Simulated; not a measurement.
# Cr(110) / 3 layers Fe(110) / Cr(110): conductance against the length of the lead, part 2 of 2

Aim: how far does the length of the lead move the conductance of Cr(110) / 3 layers Fe(110) / Cr(110), and what does each rung cost?

unnamed code; plane-wave DFT, PBE, PAW files, collinear spin; ballistic transport by layer matching (Landauer), zero bias.

So far, junction conductance per cell (G₀): step 3 (rung 3) 0.419. Also lead conductance per cell (G₀): step 3 0.849.

## 4. Rung 4

This rung of a ladder sets the length of the lead to 13 layers.

System of this step: Cr(110) / 3 layers Fe(110) / Cr(110). The cell holds 16 atoms: 13 Cr and 3 Fe. Its edges and angles: a = 2.498 Å, b = 2.498 Å, c = 32.518 Å, α = 90.0°, β = 90.0°, γ = 109.5°. It derives from Cr and Fe. Regions: lead, 13 atoms (13 Cr); films, 3 atoms (3 Fe). The structure is stacked along c, and the current runs across the ab planes.

input.yaml reads:

```yaml
crystal:
  lattice:
    - [1.44195, -2.0392252463, 0.0]
    - [1.44195, 2.0392252463, 0.0]
    - [0.0, 0.0, 32.5175377813]
  atoms:
    - { symbol: Cr, position: [0.0, 0.0, 0.0313557758] }
    - { symbol: Cr, position: [0.5, 0.5, 0.0940673273] }
    - { symbol: Cr, position: [0.0, 0.0, 0.1567788788] }
    - { symbol: Cr, position: [0.5, 0.5, 0.2194904304] }
    - { symbol: Cr, position: [0.0, 0.0, 0.2822019819] }
    - { symbol: Cr, position: [0.5, 0.5, 0.3449135334] }
    - { symbol: Fe, position: [0.0, 0.0, 0.4070609475], spin: 3.0 }
    - { symbol: Fe, position: [0.5, 0.5, 0.4686442242], spin: 3.0 }
    - { symbol: Fe, position: [0.0, 0.0, 0.5302275009], spin: 3.0 }
    - { symbol: Cr, position: [0.5, 0.5, 0.592374915] }
    - { symbol: Cr, position: [0.0, 0.0, 0.6550864666] }
    - { symbol: Cr, position: [0.5, 0.5, 0.7177980181] }
    - { symbol: Cr, position: [0.0, 0.0, 0.7805095696] }
    - { symbol: Cr, position: [0.5, 0.5, 0.8432211212] }
    - { symbol: Cr, position: [0.0, 0.0, 0.9059326727] }
    - { symbol: Cr, position: [0.5, 0.5, 0.9686442242] }
magnetization:
  spin_polarized: true
kpoints:
  mp_grid: { grid: [13, 13, 1] }
hamiltonian:
  xc: pbe
scf:
  occupations: { method: fermi_dirac, width: 0.1 }
output:
  transmission:
    leads: [[0, 1]]
    kmesh: [20, 20]
    e_range: [-0.27, 0.27]
    de: 0.036
```

On the command line:

```bash
> dft run input.yaml --threads 4 --pin off --max-ram 8192MiB --backend cpu --events-out ev --progress --plain --runs-dir out
```

Numbers of over 12 decimals in the logs are rounded to 6 here.

Log:

```text
[...]
Crystal: 16 atoms, lattice volume = 191.233 Å³
Basis set: ecut = 420 eV, 3703 PW (Γ)
Bands: 144, of which v1, the nominal top of the filled ones, is band 115 counted from 1 (114 counted from 0)
Symmetry: 8 space group operations
[...]
k-points: 49 of 169
[...]
Starting moments: Σ|m| = 9 μB on 3 of 16 sites
[...]
points     : 111, standing for a mesh of 20 x 20
[...]
filled         : 17.8 meV under the level at which it is neutral
    channels       : 9.250000e-1 up, 9.250000e-1 down
[...]
slowest decay  : 0.0698 /Å at (0.4500, 0.1000)
  junction   : crystal 0 to crystal 0, -0.70 to 29.78 Å
    transmission   : 2.641119e-1 up, 5.930256e-1 down
[...]
resistance     : 6.7790e-4 Ω µm² beyond half of each lead's own
[key lines of the parts left out:]
SCF converged after 24 iterations
Magnetization: 6.2969 μB (118.1484 up, 111.8516 down)
Free energy (F): -57351.953315 eV
Fermi energy:    18.482325 eV
```

Elapsed: 7.7 min, on 4 threads of Arm Neoverse N1, shared host; peak memory 2.3 GiB; 29 min of CPU time.

Numbers from this step:

- free energy: -57351.9533 eV
- energy at zero smearing: -57351.7567 eV
- Fermi energy: 18.48 eV
- magnetization: 6.297 μB
- absolute magnetization: 7.544 μB
- step of the lead's potential: 2 meV
- ballistic conductance of the lead: 1.13e15 S/m²
- estimated errors of the lead's conductance: 0, 12.8, 3 % (band edges, k-mesh, distance from neutral)
- lead conductance per cell: 0.8613 G₀
- conductance of the junction: 5.55e14 S/m²
- junction conductance per cell: 0.4210 G₀
- estimated errors of the junction's conductance: 0.1, 0.2, 13.3, 0.8, 2 % (energy step, band edges, k-mesh, leads' steps, distance from neutral)
- area resistance that the stack adds (contact term taken off, spin by spin): 0.6779 fΩ m²

The conductance of the junction is 5.5e14 S/m², 0.53 % over the 5.5e14 S/m² of the last finished run, within the error estimates, leads' steps apart, of 13 and 13 %.

## 5. Rung 5

This rung of a ladder sets the length of the lead to 17 layers.

System of this step: Cr(110) / 3 layers Fe(110) / Cr(110). The cell holds 20 atoms: 17 Cr and 3 Fe. Cell: a = 2.498 Å, b = 2.498 Å, c = 40.674 Å, α = 90.0°, β = 90.0°, γ = 109.5°. It derives from Cr and Fe. Regions: lead, 17 atoms (17 Cr); films, 3 atoms (3 Fe). The structure is stacked along c, and the current runs across the ab planes.

input.yaml reads:

```yaml
crystal:
  lattice:
    - [1.44195, -2.0392252463, 0.0]
    - [1.44195, 2.0392252463, 0.0]
    - [0.0, 0.0, 40.6744387663]
  atoms:
    - { symbol: Cr, position: [0.0, 0.0, 0.0250676507] }
    - { symbol: Cr, position: [0.5, 0.5, 0.0752029521] }
    - { symbol: Cr, position: [0.0, 0.0, 0.1253382535] }
    - { symbol: Cr, position: [0.5, 0.5, 0.1754735549] }
    - { symbol: Cr, position: [0.0, 0.0, 0.2256088562] }
    - { symbol: Cr, position: [0.5, 0.5, 0.2757441576] }
    - { symbol: Cr, position: [0.0, 0.0, 0.325879459] }
    - { symbol: Cr, position: [0.5, 0.5, 0.3760147604] }
    - { symbol: Fe, position: [0.0, 0.0, 0.4256990572], spin: 3.0 }
    - { symbol: Fe, position: [0.5, 0.5, 0.4749323493], spin: 3.0 }
    - { symbol: Fe, position: [0.0, 0.0, 0.5241656415], spin: 3.0 }
    - { symbol: Cr, position: [0.5, 0.5, 0.5738499382] }
    - { symbol: Cr, position: [0.0, 0.0, 0.6239852396] }
    - { symbol: Cr, position: [0.5, 0.5, 0.674120541] }
    - { symbol: Cr, position: [0.0, 0.0, 0.7242558424] }
    - { symbol: Cr, position: [0.5, 0.5, 0.7743911438] }
    - { symbol: Cr, position: [0.0, 0.0, 0.8245264451] }
    - { symbol: Cr, position: [0.5, 0.5, 0.8746617465] }
    - { symbol: Cr, position: [0.0, 0.0, 0.9247970479] }
    - { symbol: Cr, position: [0.5, 0.5, 0.9749323493] }
magnetization:
  spin_polarized: true
kpoints:
  mp_grid: { grid: [13, 13, 1] }
hamiltonian:
  xc: pbe
scf:
  occupations: { method: fermi_dirac, width: 0.1 }
output:
  transmission:
    leads: [[0, 1]]
    kmesh: [20, 20]
    e_range: [-0.27, 0.27]
    de: 0.036
```

Log:

```text
[...]
Crystal: 20 atoms, lattice volume = 239.203 Å³
Basis set: ecut = 420 eV, 4637 PW (Γ)
Bands: 177, of which v1, the nominal top of the filled ones, is band 143 counted from 1 (142 counted from 0)
Symmetry: 8 space group operations
[...]
k-points: 49 of 169
[...]
Starting moments: Σ|m| = 9 μB on 3 of 20 sites
[...]
points     : 111, standing for a mesh of 20 x 20
[...]
filled         : 18.9 meV under the level at which it is neutral
    channels       : 9.250000e-1 up, 9.250000e-1 down
[...]
slowest decay  : 0.0696 /Å at (0.4500, 0.1000)
  junction   : crystal 0 to crystal 0, -0.70 to 37.94 Å
    transmission   : 2.631107e-1 up, 5.924186e-1 down
[...]
resistance     : 6.7942e-4 Ω µm² beyond half of each lead's own
[key lines of the parts left out:]
SCF converged after 25 iterations
Magnetization: 6.2625 μB (146.1312 up, 139.8688 down)
Free energy (F): -70862.903300 eV
Fermi energy:    18.505905 eV
```

The job ended after 12 min (4 threads; peak memory 3.3 GiB).

This step gave:

```
free energy                                                                : -70862.9033 eV
energy at zero smearing                                                    : -70862.6627 eV
Fermi energy                                                               : 18.51 eV
magnetization                                                              : 6.262 μB
step of the lead's potential                                               : 0.3 meV
estimated errors of the lead's conductance                                 : 0, 12.8, 3.2 % (band edges, k-mesh, distance from neutral)
lead conductance per cell                                                  : 0.8597 G₀
conductance of the junction                                                : 5.54e14 S/m²
junction conductance per cell                                              : 0.4207 G₀
estimated errors of the junction's conductance                             : 0.1, 1.3, 13.3, 0.1, 2.1 % (energy step, band edges, k-mesh, leads' steps, distance from neutral)
area resistance that the stack adds (contact term taken off, spin by spin) : 0.6794 fΩ m²
```

The conductance of the junction is 5.5e14 S/m², 0.083 % under the 5.5e14 S/m² of the last finished run, within the error estimates, leads' steps apart, of 13 and 13 %.

## 6. The ladder

Times are for 4 threads of Arm Neoverse N1, shared host. Results by setting:

| no. | rung (layers) | conductance of the junction (S/m²) | area resistance that the stack adds (contact term taken off, spin by spin) (fΩ m²) | time | memory (GiB) |
| --- | --- | --- | --- | --- | --- |
| 1 | 9 | 5.52e14 | 0.6673 | 4.6 min | 1.5 |
| 2 | 13 | 5.55e14 | 0.6779 | 7.7 min | 2.3 |
| 3 | 17 | 5.54e14 | 0.6794 | 12 min | 3.3 |

The runs together, line t_junction_0_up. Table of t_junction_0_up by energy, zero at the Fermi level:

| energy (eV) | 9 | 13 | 17 |
| --- | --- | --- | --- |
| -0.270 | 0.326 | 0.325 | 0.327 |
| -0.234 | 0.323 | 0.302 | 0.305 |
| -0.198 | 0.285 | 0.282 | 0.284 |
| -0.162 | 0.264 | 0.262 | 0.263 |
| -0.126 | 0.258 | 0.255 | 0.256 |
| -0.090 | 0.248 | 0.239 | 0.241 |
| -0.054 | 0.231 | 0.231 | 0.231 |
| -0.018 | 0.231 | 0.236 | 0.234 |
| 0.018 | 0.259 | 0.264 | 0.263 |
| 0.054 | 0.274 | 0.276 | 0.275 |
| 0.090 | 0.281 | 0.282 | 0.282 |
| 0.126 | 0.287 | 0.292 | 0.289 |
| 0.162 | 0.279 | 0.280 | 0.280 |
| 0.198 | 0.300 | 0.305 | 0.303 |
| 0.234 | 0.287 | 0.291 | 0.289 |
| 0.270 | 0.302 | 0.304 | 0.303 |

## 7. Summary of results

```json
{"conductance, length of the lead 9": "0.5517×10¹⁵ S/m²", "conductance, length of the lead 13": "0.5547×10¹⁵ S/m²", "conductance, length of the lead 17": "0.5542×10¹⁵ S/m²"}
```

**Reading.** Over the ladder the conductance spans 0.53 %. Distance from the last rung (17, 12 min): 7: 0.079 % in 4.6 min; 9: 0.45 % in 4.6 min; 13: 0.083 % in 7.7 min. From 7 on, every rung lies within 2 % of the last, at 38 % of its time. That rung is coarser than advised, so other results of it aren't to be trusted. The area resistance, a difference of two terms and so more sensitive, spans 0.667 to 0.679 fΩ m² over the rungs at advised settings. The last rung is a reference, not a proven limit, and errors from the settings that all rungs share don't show in this ladder. One magnetic start was tried, and the two spins conduct in parallel without mixing. Among the rungs at advised settings, the program's error estimate for the conductance, leads' steps apart, is near 13 %. Fe(110) is stretched by 0.61 % in plane to fit Cr(110), at its own atomic volume.

[Logs are printed without paths, hosts, clocks, repeated set-up lines and the standing remarks that a program may print on its own settings, such as how far it seeks lower states.]

[Hosts, paths, dates, database ids (printed as entryN), source tags and the programs' standing remarks are cut or masked in the printed files.]
